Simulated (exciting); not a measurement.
# Electron–core-hole interaction in the Ca K spectrum of Ca2AsI

How far do the exchange and direct terms reshape the Ca K edge of Ca2AsI?

Calculated with exciting sodium; X-ray absorption, core-level Bethe-Salpeter equation, exchange and statically screened direct term, Tamm-Dancoff, all-electron LAPW+lo LDA.

### Step 1. Set-up

The structure is trigonal, space group R-3m (No. 166). Conventional cell: a = 4.397 Å, b = 4.397 Å, c = 22.290 Å, α = 90.00°, β = 90.00°, γ = 120.00°. I has 6 Ca at 3.41 Å nearest. Nearest to As lie 6 Ca at 2.92 Å. Ca has 3 As at 2.92 Å and 3 I at 3.41 Å nearest. Farther neighbours and most contacts between anions are not listed.

As a file:

```xyz
4
Lattice="2.1985 1.2693 7.4300 -2.1985 1.2693 7.4300 0.0000 -2.5386 7.4300" Properties=species:S:1:pos:R:3 pbc="T T T"
I     0.0000    0.0000    0.0000
As    0.0000    0.0000   11.1450
Ca    0.0000    0.0000   17.1343
Ca    0.0000    0.0000    5.1557
```

Differences between curves are given as r.m.s. difference over r.m.s. height.

### Step 2. The self-consistent potential

The species files are the program's own, with muffin-tin radii set in the input.

The input, input.xml:

```
<input>
  <title>Ca2AsI</title>
  <structure speciespath="." autormt="false" epslat="1.0e-5">
    <crystal>
      <basevect>4.1545628842 2.3986379995 14.0406651034</basevect>
      <basevect>-4.1545628842 2.3986379995 14.0406651034</basevect>
      <basevect>0.0000000000 -4.7972759991 14.0406651034</basevect>
    </crystal>
    <species speciesfile="I.xml" rmt="2.300">
      <atom coord="0.0000000000 0.0000000000 0.0000000000"/>
    </species>
    <species speciesfile="As.xml" rmt="2.300">
      <atom coord="0.5000000000 0.5000000000 0.5000000000"/>
    </species>
    <species speciesfile="Ca.xml" rmt="2.464">
      <atom coord="0.7687000000 0.7687000000 0.7687000000"/>
      <atom coord="0.2313000000 0.2313000000 0.2313000000"/>
    </species>
  </structure>
  <groundstate do="fromscratch" xctype="LDA_PW" ngridk="3 3 3" rgkmax="7" gmaxvr="14" nempty="8" swidth="0.001" maxscl="100" epsengy="1e-5"/>
</input>
```

The run is started by

```
OMP_NUM_THREADS=1 mpirun -n 4 exciting
```

The log of the run:

```text
EXCITING SODIUM started
********************************************************************************
* Ground-state run starting from atomic densities                              *
********************************************************************************
+ Starting initialization                                                      +
 Lattice vectors (cartesian) :
      4.1545628842      2.3986379995     14.0406651034
     -4.1545628842      2.3986379995     14.0406651034
      0.0000000000     -4.7972759991     14.0406651034
 Reciprocal lattice vectors (cartesian) :
      0.7561788667      0.4365800723      0.1491663740
     -0.7561788667      0.4365800723      0.1491663740
      0.0000000000     -0.8731601445      0.1491663740
 Unit cell volume                           :     839.5159999379
 Brillouin zone volume                      :       0.2954681191
 Species :    1 (I)
     parameters loaded from                 :    I.xml
     name                                   :    iodine
     nuclear charge                         :     -53.00000000
     electronic charge                      :      53.00000000
     atomic mass                            :  231332.69700000
     muffin-tin radius                      :       2.30000000
     # of radial points in muffin-tin       :     400
     atomic positions (lattice) :
       1 :   0.00000000  0.00000000  0.00000000
 Species :    2 (As)
     parameters loaded from                 :    As.xml
     name                                   :    arsenic
     nuclear charge                         :     -33.00000000
     electronic charge                      :      33.00000000
     atomic mass                            :  136573.72190000
     muffin-tin radius                      :       2.30000000
     # of radial points in muffin-tin       :     350
     atomic positions (lattice) :
       1 :   0.50000000  0.50000000  0.50000000
 Species :    3 (Ca)
     parameters loaded from                 :    Ca.xml
     name                                   :    calcium
     nuclear charge                         :     -20.00000000
     electronic charge                      :      20.00000000
     atomic mass                            :   73057.72470000
     muffin-tin radius                      :       2.46400000
     # of radial points in muffin-tin       :     350
     atomic positions (lattice) :
       1 :   0.76870000  0.76870000  0.76870000
       2 :   0.23130000  0.23130000  0.23130000
 Total number of atoms per unit cell        :       4
 Spin treatment                             :    spin-unpolarised
 Number of Bravais lattice symmetries       :      12
 Number of crystal symmetries               :      12
 k-point grid                               :       3    3    3
 Total number of k-points                   :       6
 k-point set is reduced with crystal symmetries
 R^MT_min * |G+k|_max (rgkmax)              :       7.00000000
 Species with R^MT_min                      :       1 (I)
 Maximum |G+k| for APW functions            :       3.04347826
 Maximum |G| for potential and density      :      14.00000000
 G-vector grid sizes                        :      72    72    72
 Total number of G-vectors                  :   38913
 Maximum angular momentum used for
     APW functions                          :       8
     computing H and O matrix elements      :       8
     potential and density                  :       8
     inner part of muffin-tin               :       2
 Total nuclear charge                       :    -126.00000000
 Total electronic charge                    :     126.00000000
 Total core charge                          :      74.00000000
 Total valence charge                       :      52.00000000
 Number of empty states                     :       8
 Total number of valence states             :      35
 Maximum Hamiltonian size                   :     449
 Maximum number of plane-waves              :     405
 Total number of local-orbitals             :      44
 Exchange-correlation type                  :       3
     Perdew-Wang, Phys. Rev. B 45, 13244 (1992)
 Smearing scheme                            :    Gaussian
 Smearing width                             :       0.00100000
 Using multisecant Broyden potential mixing
+ Ending initialization                                                        +
********************************************************************************
* Groundstate module started                                                   *
********************************************************************************
 Output level for this task is set to normal
+ Self-consistent loop started                                                 +
 Density and potential initialised from atomic data
+ SCF iteration number :    1                                                  +
 Total energy                               :    -10731.16769230
 _______________________________________________________________
 Fermi energy                               :         0.13509005
 Kinetic energy                             :     11210.41353266
 Coulomb energy                             :    -21615.81006168
 Exchange energy                            :      -314.48480233
 Correlation energy                         :       -11.28636095
 DOS at Fermi energy (states/Ha/cell)       :         0.00000000
 Electron charges :
     core                                   :        74.00000000
     core leakage                           :         0.00148426
     valence                                :        52.00000000
     interstitial                           :         8.03768618
     charge in muffin-tin spheres :
                  atom     1     I          :        49.86320975
                  atom     2    As          :        31.73227475
                  atom     3    Ca          :        18.18341466
                  atom     4    Ca          :        18.18341466
     total charge in muffin-tins            :       117.96231382
     total charge                           :       126.00000000
 Estimated fundamental gap                  :         0.08112223
        valence-band maximum at    1      0.0000  0.0000  0.0000
     conduction-band minimum at    6      0.6667  0.3333  0.3333
[... further iterations ...]
| Convergence targets achieved. Performing final SCF iteration                 +
 Total energy                               :    -10729.12715980
 _______________________________________________________________
 Fermi energy                               :         0.16222498
 Kinetic energy                             :     11212.45321289
 Coulomb energy                             :    -21615.87858661
 Exchange energy                            :      -314.41975502
 Correlation energy                         :       -11.28203106
 DOS at Fermi energy (states/Ha/cell)       :         0.00000000
 Electron charges :
     core                                   :        74.00000000
     core leakage                           :         0.00147660
     valence                                :        52.00000000
     interstitial                           :         8.22588767
     charge in muffin-tin spheres :
                  atom     1     I          :        49.98143190
                  atom     2    As          :        31.32233731
                  atom     3    Ca          :        18.23517156
                  atom     4    Ca          :        18.23517156
     total charge in muffin-tins            :       117.77411233
     total charge                           :       126.00000000
 Estimated fundamental gap                  :         0.06323497
        valence-band maximum at    1      0.0000  0.0000  0.0000
     conduction-band minimum at    6      0.6667  0.3333  0.3333
+ Self-consistent loop stopped                                                 +
 STATE.OUT is written
********************************************************************************
* Groundstate module stopped                                                   *
********************************************************************************
 Total time spent (seconds)                 :        49.50
- CAUTION! Warnings have been written in file WARNING.OUT !                    -
| EXCITING SODIUM stopped                                                      =
```

Run time: 51 s. Hardware: 4 MPI ranks of Intel Xeon at 2.70GHz, shared host.

The warnings file holds hints only, no warning.

The mesh shows a gap of 1.72 eV. Core levels (Dirac, from the valence top):

| atom | level | energy (eV) |
| --- | --- | --- |
| Ca | 1s1/2 | -3930.8 |
| Ca | 2s1/2 | -406.1 |
| Ca | 2p1/2 | -330.1 |
| Ca | 2p3/2 | -326.4 |

### Step 3. A richer basis for the empty states

Each species file gets more local orbitals, built from u and its energy derivative at 0.15 Ha and u at 0.9 Ha.

input.xml is that of step 2.

The input, SPECIES.xml, added lines:

```
<lo l="L">  <!-- L = 0, 1, 2 -->
  <wf matchingOrder="0" trialEnergy="0.1500" searchE="false"/>
  <wf matchingOrder="1" trialEnergy="0.1500" searchE="false"/>
  <wf matchingOrder="0" trialEnergy="0.9000" searchE="false"/>
</lo>
```

The run is started by

```
OMP_NUM_THREADS=1 mpirun -n 4 exciting
```

The log of the run:

```text
EXCITING SODIUM started
********************************************************************************
* Ground-state run starting from atomic densities                              *
********************************************************************************
+ Starting initialization                                                      +
[... lattice and species ...]
 Spin treatment                             :    spin-unpolarised
 Number of Bravais lattice symmetries       :      12
[...]
+ Self-consistent loop stopped                                                 +
 STATE.OUT is written
********************************************************************************
* Groundstate module stopped                                                   *
********************************************************************************
 Total time spent (seconds)                 :        44.74
- CAUTION! Warnings have been written in file WARNING.OUT !                    -
| EXCITING SODIUM stopped                                                      =
[key lines of the parts left out:]
Total energy                               :    -10729.12813067
Fermi energy                               :         0.16223956
```

Run time: 46 s. Hardware: 4 MPI ranks.

Against the first ground state the total energy moves by -7 meV an atom and the gap by 0.00 eV.

[end of part 1 of 2]

[Banner, clock and machine lines of the logs are left out without a mark of their own.]

[Logs are printed without paths, hosts, clocks, repeated set-up lines and the standing remarks that a program may print on its own settings, such as how far it seeks lower states.]

[Hosts, paths, dates, database ids (printed as entryN), source tags and the programs' standing remarks are cut or masked in the printed files.]
